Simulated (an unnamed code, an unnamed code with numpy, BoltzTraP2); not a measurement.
# Band extrema and thermoelectric coefficients of MgH2 (invented, CdI2 type), part 3 of 4

How do electrons and holes move in MgH2 (invented, CdI2 type)? Find the band edges, their curvature and the transport coefficients against doping.

unnamed code; DFT LDA, scalar-relativistic, plane waves, PAW.

So far, gap on the ground-state mesh (eV): step 2 (a first look on a coarse mesh) 3.82; step 3 (rough relaxation) 3.66; step 4 (relaxation) 3.57; step 5 (tight relaxation) 3.56. The relaxed cell has a = 2.967, c = 4.186 Å (conventional setting).

### Step 8. Locating the extrema

The input, input.yaml:

```yaml
crystal:
  lattice:
    - [2.9673158605, -2.857e-07, 0.0]
    - [-1.4836576828, 2.5697710591, 0.0]
    - [0.0, 0.0, 4.1856447903]
  atoms:
    - { symbol: Mg, position: [0.0, 0.0, 0.0] }
    - { symbol: H, position: [0.3333333333, 0.6666666667, 0.2233277338] }
    - { symbol: H, position: [0.6666666667, 0.3333333333, 0.7766722662] }
kpoints:
  mp_grid: { grid: [9, 9, 6] }
hamiltonian:
  xc: lda
scf:
  occupations: { method: gaussian, width: 0.01 }
  n_extra_bands: 9
output:
  eigenvalues: true
  eigenstates:
    kpoints:
      - [0.0, 0.446447472, -0.387084743]
      - [0.010691672, 0.441101637, -0.387084743]
      - [-1.0e-09, 0.455706732, -0.387084743]
      - [0.0, 0.446447472, -0.372003255]
      - [0.007560153, 0.449214681, -0.387084743]
      - [0.007560154, 0.43612011, -0.387084743]
      - [0.007560154, 0.442667396, -0.376420521]
      - [0.007560154, 0.442667396, -0.397748966]
      [... 30 more points cut here ...]
checkpoint:
  read: start.run
  write: ck
  compress: false
  write_wavefunctions: false
  write_every: 100000
```

Launch:

```
> dft run input.yaml --threads 2 --pin off --max-ram 5120MiB --backend cpu --events-out ev --progress --plain --runs-dir out
```

Numbers of over 12 decimals in the logs are rounded to 6 here.

Log:

```text
[...]
Crystal: 3 atoms, lattice volume = 31.917 Å³
Basis set: ecut = 420 eV, 613 PW (Γ)
Bands: 15, of which v1, the nominal top of the filled ones, is band 6 counted from 1 (5 counted from 0)
Symmetry: 12 space group operations
[...]
k-points: 62 of 486
[...]
--- Band table (eV; the first three rows and the last of 62) ---
  k-point 0: bands = [... 2 lower, -38.9512, -38.9512, -5.2383, 0.8943, 6.5871, 14.4986, 16.1258, 16.1258, ... 5 higher]
  k-point 1: bands = [... 2 lower, -38.9512, -38.9512, -5.0712, 0.1651, 7.6808, 14.6021, 16.2219, 16.2219, ... 5 higher]
  k-point 2: bands = [... 2 lower, -38.9512, -38.9512, -4.6435, -1.0669, 9.9673, 14.4298, 16.1982, 16.4349, ... 5 higher]
  k-point 61: bands = [... 2 lower, -38.9931, -38.9931, 0.3406, 0.3406, 6.9057, 6.9057, 7.3386, 8.0407, ... 5 higher]
[key lines of the parts left out:]
SCF converged after 2 iterations
Free energy (F): -1933.250301 eV
Fermi energy:    3.287079 eV
```

Elapsed: 0.94 s, on 2 threads of Arm Neoverse V2, shared host; peak memory 0.25 GiB.

### Step 9. Curvature at the band edges

Central differences along 13 directions give the curvature at each extremum. Two step lengths are used, which the caption names.

input.yaml, the sections that differ from step 8:

```yaml
output:
  eigenvalues: true
  eigenstates:
    kpoints:
      - [0.0, 0.445876747, -0.386689822]
      - [0.003778104, 0.443987696, -0.386689822]
      - [0.0, 0.449148681, -0.386689822]
      - [0.0, 0.445876747, -0.381360494]
      - [0.002671523, 0.446854593, -0.386689822]
      - [0.002671523, 0.442227379, -0.386689822]
      - [0.002671523, 0.444540986, -0.382921418]
      - [0.002671523, 0.444540986, -0.390458227]
      [... 151 more points cut here ...]
# crystal, kpoints, hamiltonian, scf, checkpoint: as in step 8
```

Log:

```text
[...]
Crystal: 3 atoms, lattice volume = 31.917 Å³
Basis set: ecut = 420 eV, 613 PW (Γ)
Bands: 15, of which v1, the nominal top of the filled ones, is band 6 counted from 1 (5 counted from 0)
Symmetry: 12 space group operations
[...]
k-points: 62 of 486
[...]
SCF iter   2: F=-1933.250301 eV  HF=-1933.250301 eV  |F-HF|=4.34e-11  |Δ(HF+E_count)|=   1.57e-8  Δρ=3.78e-7  dr2=2.58e-11  ethr=1.00e-12  ⟨swp⟩=5.2  Hψ=3449  notcnv=0
SCF 1 converged in 2 iterations: F = -1933.250301 eV  dr2 = 2.58e-11
[...]
SCF converged after 2 iterations
Free energy (F): -1933.250301 eV
[...]
Internal energy: -1933.250301 eV  (E = F + TS)
E sigma→0 (E₀):  -1933.250301 eV
Fermi energy:    3.287079 eV
[...]
--- Band table (eV; the first three rows and the last of 62) ---
  k-point 0: bands = [... 2 lower, -38.9512, -38.9512, -5.2383, 0.8943, 6.5871, 14.4986, 16.1258, 16.1258, ... 5 higher]
  k-point 1: bands = [... 2 lower, -38.9512, -38.9512, -5.0712, 0.1651, 7.6808, 14.6021, 16.2219, 16.2219, ... 5 higher]
  k-point 2: bands = [... 2 lower, -38.9512, -38.9512, -4.6435, -1.0669, 9.9673, 14.4298, 16.1982, 16.4349, ... 5 higher]
  k-point 61: bands = [... 2 lower, -38.9931, -38.9931, 0.3406, 0.3406, 6.9057, 6.9057, 7.3386, 8.0407, ... 5 higher]
```

Wall time 1.6 s (2 threads); peak memory 0.26 GiB; 2.9 s of CPU time.

This step gave:

```
gap                             : 3.493 eV
least direct gap at the extrema : 4.525 eV
```

Principal masses from central differences at 0.008 and 0.03 1/Å; none where several bands meet, where no mass tensor could be fitted or where the gap at the point is too small for a parabola. Band extrema:

| band | point | k1 | k2 | k3 | valleys in the zone | degeneracy | E - E_VBM (eV) | direct gap there (eV) | m1 (m_e) | m2 (m_e) | m3 (m_e) | DOS mass of one valley (m_e) | conductivity mass (m_e) | non-parabolicity (1/eV) |
| --- | --- | --- | --- | --- | --- | --- | --- | --- | --- | --- | --- | --- | --- | --- |
| conduction | (0,0.45,-0.39) | 0 | 0.4459 | -0.3867 | 6 | 1 | 3.493 | 4.525 | 0.272 | 0.74 | 1.07 | 0.599 | 0.503 | - |
| conduction | K | 0.3333 | 0.3333 | 0 | 2 | 1 | 4.093 | 5.599 | 0.402 | 0.402 | 1.04 | 0.552 | 0.506 | - |
| valence | Γ-K 0.55 | 0.184 | 0.1853 | 0 | 6 | 1 | 0 | 6.525 | 0.59 | 0.87 | 3.44 | 1.21 | 0.957 | - |

Cartesian directions of the cell. Directional masses, by row:

```
      band           point  branch from the edge  offset from the edge (eV)  m along 100 (m_e)  m along 010 (m_e)  m along 001 (m_e)  m along 110 (m_e)  m along 101 (m_e)  m along 011 (m_e)  m along 111 (m_e)
conduction  (0,0.45,-0.39)                     1                          0               1.06              0.283              0.671              0.447              0.823              0.326              0.424
conduction               K                     1                          0              0.402              0.402               1.04              0.402               0.58               0.58              0.506
   valence        Γ-K 0.55                     1                          0               1.99               1.06              0.591              0.918              0.958              0.742              0.784
```

The refined gap is 3.493 eV, 65 meV under the value on the ground-state mesh, which misses an extremum.

### Step 10. Transport from the interpolated bands

The bands are interpolated by star functions and summed on a fine mesh. With rigid bands and one relaxation time τ, the Seebeck coefficient is free of τ and the conductivities scale with it.

This step: DFT LDA, scalar-relativistic, plane waves, PAW (unnamed code with numpy post-processing).

This step gave:

```yaml
hole_density_of_states_mass_at_300_k: 4.47 m_e, all valleys
electron_density_of_states_mass_at_300_k: 1.99 m_e, all valleys; rough where light
gap_used: 3.493 eV
```

Rigid bands, constant relaxation time; rows that the mesh does not resolve are left out; y agrees with x. Transport, by row, the first 40 of 48 rows:

```csv
T (K),"doping (cm^-3, + holes)",mu - E_VBM (eV),S x (uV/K),S z (uV/K),sigma/tau x (1/(Ω m s)),sigma/tau z (1/(Ω m s)),kappa_e/tau x (W/(m K s)),kappa_e/tau z (W/(m K s)),S² sigma/tau x (W/(m K² s)),S² sigma/tau z (W/(m K² s)),"R_H, B along z (cm³/C)",Lorenz number (1e-8 V²/K²),conductivity mass (m_e),minority/majority carriers,mean S with tau ~ 1/DOS (uV/K)
300,-1.00e21,3.661,-57.9,-55.7,5.17e19,3.34e19,3.49e14,2.25e14,1.73e11,1.03e11,-0.00462,2.25,0.618,7.50e-63,-30.5
300,-3.00e20,3.566,-117.2,-113.9,1.74e19,1.16e19,1.07e14,7.09e13,2.39e11,1.51e11,-0.0145,2.05,0.546,1.00e-60,-77.6
300,-1.00e20,3.514,-193.3,-189.6,5.98e18,4.07e18,3.44e13,2.30e13,2.23e11,1.46e11,-0.0426,1.91,0.527,2.20e-59,-148
300,-3.00e19,3.474,-289.3,-285.6,1.81e18,1.24e18,1.01e13,6.76e12,1.52e11,1.01e11,-0.141,1.84,0.521,3.40e-58,-240.7
300,-1.00e19,3.443,-381.6,-377.9,6.06e17,4.17e17,3.34e12,2.24e12,8.83e10,5.96e10,-0.422,1.82,0.519,3.40e-57,-331.8
300,-3.00e18,3.411,-484.5,-480.8,1.82e17,1.25e17,9.98e11,6.70e11,4.27e10,2.90e10,-1.41,1.82,0.518,3.90e-56,-434.3
300,-1.00e18,3.383,-579,-575.2,6.07e16,4.18e16,3.32e11,2.23e11,2.04e10,1.38e10,-4.21,1.81,0.518,3.50e-55,-528.5
300,-1.00e17,3.323,-777.3,-773.5,6.07e15,4.18e15,3.32e10,2.23e10,3.67e9,2.50e9,-42.1,1.81,0.518,3.50e-53,-726.8
300,1.00e17,0.2009,891.7,893.4,1.92e15,4.79e15,1.03e10,2.57e10,1.53e9,3.83e9,24.3,1.78,0.979,3.50e-53,846.5
300,1.00e18,0.1413,693.3,695,1.92e16,4.79e16,1.03e11,2.57e11,9.24e9,2.32e10,2.43,1.78,0.979,3.50e-55,648.2
300,3.00e18,0.1129,598.7,600.4,5.76e16,1.44e17,3.08e11,7.70e11,2.07e10,5.18e10,0.809,1.78,0.979,3.90e-56,553.7
300,1.00e19,0.0815,495.2,496.9,1.92e17,4.79e17,1.03e12,2.57e12,4.71e10,1.18e11,0.242,1.79,0.979,3.50e-57,450.4
300,3.00e19,0.0524,401.1,402.8,5.76e17,1.44e18,3.09e12,7.71e12,9.27e10,2.33e11,0.08,1.79,0.979,3.80e-58,357.1
300,1.00e20,0.0188,299.5,301.2,1.92e18,4.79e18,1.03e13,2.58e13,1.72e11,4.35e11,0.0233,1.8,0.98,3.10e-59,258.2
300,3.00e20,-0.0163,210.4,211.9,5.73e18,1.44e19,3.14e13,7.82e13,2.54e11,6.45e11,0.00713,1.82,0.982,2.70e-60,176.6
300,1.00e21,-0.0698,120.7,121,1.89e19,4.77e19,1.09e14,2.72e14,2.75e11,6.99e11,0.00168,1.91,0.989,1.00e-61,105.4
600,-1.00e21,3.647,-108.1,-104.8,4.95e19,3.18e19,6.03e14,3.83e14,5.79e11,3.49e11,-0.00471,2.02,0.646,1.60e-31,-72.9
600,-3.00e20,3.535,-189.7,-185.6,1.62e19,1.06e19,1.80e14,1.16e14,5.82e11,3.66e11,-0.0151,1.85,0.59,4.60e-30,-142.2
600,-1.00e20,3.463,-276.8,-272.4,5.54e18,3.67e18,5.93e13,3.85e13,4.24e11,2.72e11,-0.0445,1.78,0.573,5.60e-29,-225.8
600,-3.00e19,3.395,-377.7,-373.3,1.68e18,1.12e18,1.77e13,1.15e13,2.39e11,1.55e11,-0.148,1.75,0.567,7.00e-28,-325.4
600,-1.00e19,3.337,-471.5,-467.1,5.60e17,3.73e17,5.89e12,3.83e12,1.25e11,8.14e10,-0.442,1.74,0.566,6.50e-27,-418.9
600,-3.00e18,3.274,-575,-570.5,1.68e17,1.12e17,1.77e12,1.15e12,5.56e10,3.65e10,-1.47,1.74,0.565,7.30e-26,-522.2
600,-1.00e18,3.217,-669.6,-665.1,5.61e16,3.74e16,5.89e11,3.82e11,2.52e10,1.65e10,-4.42,1.74,0.565,6.60e-25,-616.7
600,-1.00e17,3.098,-868,-863.5,5.61e15,3.74e15,5.89e10,3.82e10,4.23e9,2.79e9,-44.2,1.74,0.565,6.60e-23,-815.1
600,1.00e17,0.4567,969.5,968.8,1.88e15,4.71e15,1.82e10,4.42e10,1.77e9,4.42e9,18.2,1.58,0.998,6.60e-23,943.2
600,1.00e18,0.3376,771.1,770.3,1.88e16,4.71e16,1.82e11,4.42e11,1.12e10,2.80e10,1.82,1.58,0.998,6.60e-25,744.8
600,3.00e18,0.2808,676.4,675.7,5.64e16,1.41e17,5.46e11,1.33e12,2.58e10,6.46e10,0.607,1.58,0.998,7.30e-26,650.1
600,1.00e19,0.2184,572.7,572,1.88e17,4.71e17,1.82e12,4.42e12,6.16e10,1.54e11,0.182,1.59,0.998,6.50e-27,546.5
600,3.00e19,0.161,478.2,477.4,5.64e17,1.41e18,5.47e12,1.33e13,1.29e11,3.22e11,0.0604,1.59,0.998,7.20e-28,452.3
600,1.00e20,0.097,374.9,374,1.88e18,4.71e18,1.83e13,4.44e13,2.64e11,6.59e11,0.0179,1.6,0.999,6.30e-29,349.9
600,3.00e20,0.0349,281.5,280.4,5.62e18,1.41e19,5.56e13,1.35e14,4.45e11,1.11e12,0.00578,1.62,1,6.30e-30,258.9
600,1.00e21,-0.0459,181.7,179.9,1.86e19,4.67e19,1.93e14,4.69e14,6.14e11,1.51e12,0.0016,1.7,1.01,3.90e-31,164.9
900,-1.00e21,3.624,-147.4,-143.2,4.76e19,3.02e19,8.25e14,5.12e14,1.03e12,6.20e11,-0.00478,1.92,0.674,6.20e-21,-108.7
900,-3.00e20,3.49,-237.6,-233,1.52e19,9.80e18,2.45e14,1.54e14,8.57e11,5.32e11,-0.0155,1.78,0.632,1.20e-19,-190.2
900,-1.00e20,3.392,-328,-323.2,5.16e18,3.35e18,8.11e13,5.11e13,5.55e11,3.50e11,-0.0462,1.73,0.619,1.20e-18,-277.9
900,-3.00e19,3.294,-430.2,-425.4,1.56e18,1.02e18,2.43e13,1.53e13,2.88e11,1.84e11,-0.153,1.72,0.614,1.50e-17,-379.2
900,-1.00e19,3.208,-524.4,-519.6,5.20e17,3.39e17,8.08e12,5.11e12,1.43e11,9.16e10,-0.46,1.71,0.613,1.30e-16,-473.1
900,-3.00e18,3.114,-628,-623.2,1.56e17,1.02e17,2.42e12,1.53e12,6.16e10,3.95e10,-1.53,1.71,0.612,1.50e-15,-576.6
900,-1.00e18,3.028,-722.6,-717.8,5.21e16,3.40e16,8.08e11,5.10e11,2.72e10,1.75e10,-4.59,1.71,0.612,1.30e-14,-671.2
900,-1.00e17,2.85,-921,-916.2,5.21e15,3.40e15,8.08e10,5.10e10,4.42e9,2.85e9,-45.9,1.71,0.612,1.30e-12,-869.6
```

Mean of the diagonal. Seebeck coefficient against p-type doping:

```csv
p-type doping (cm^-3),300 K (μV/K),600 K (μV/K),900 K (μV/K)
1.0e17,892,969,1010
1.0e18,694,771,811
3.0e18,599,676,717
1.0e19,496,572,613
3.0e19,402,478,518
1.0e20,300,375,415
3.0e20,211,281,321
1.0e21,121,181,219
```

The density of states by energy, zero at the valence-band maximum; read off at these points:

energy (eV), density of states (states/eV/cell) and a bar:
```
    -1.40       0.51 ######
    -1.20       0.82 ##########
    -1.00       2.52 ##############################
    -0.80       1.49 ##################
    -0.60       1.11 #############
    -0.40       0.90 ###########
    -0.20       0.75 #########
     0.00       0.13 ##
     0.20       0.00 
     0.40       0.00 
     0.60       0.00 
     0.80       0.00 
     1.00       0.00 
     1.20       0.00 
     1.40       0.00 
     1.60       0.00 
     1.80       0.00 
     2.00       0.00 
     2.20       0.00 
     2.40       0.00 
     2.60       0.00 
     2.80       0.00 
     3.00       0.00 
     3.20       0.00 
     3.40       0.00 
     3.60       0.22 ###
     3.80       0.40 #####
     4.00       0.49 ######
     4.20       0.68 ########
     4.40       1.01 ############
     4.60       1.23 ###############
     4.70       1.35 ################
     4.80       1.05 #############
```

Settings: bands on 18×18×10 points, 1870 star functions (5 a point), sums on 96×96×55; no shift of the gap.

The thermal density-of-states mass of electrons, 2.0 mₑ, agrees with 2.0 mₑ from the curvature and the valley count.

[end of part 3 of 4]

[Launcher and loader lines and one remark on files are left out of these logs.]

[Logs are printed without paths, hosts, clocks, repeated set-up lines and the standing remarks that a program may print on its own settings, such as how far it seeks lower states.]

[Hosts, paths, dates, database ids (printed as entryN), source tags and the programs' standing remarks are cut or masked in the printed files.]
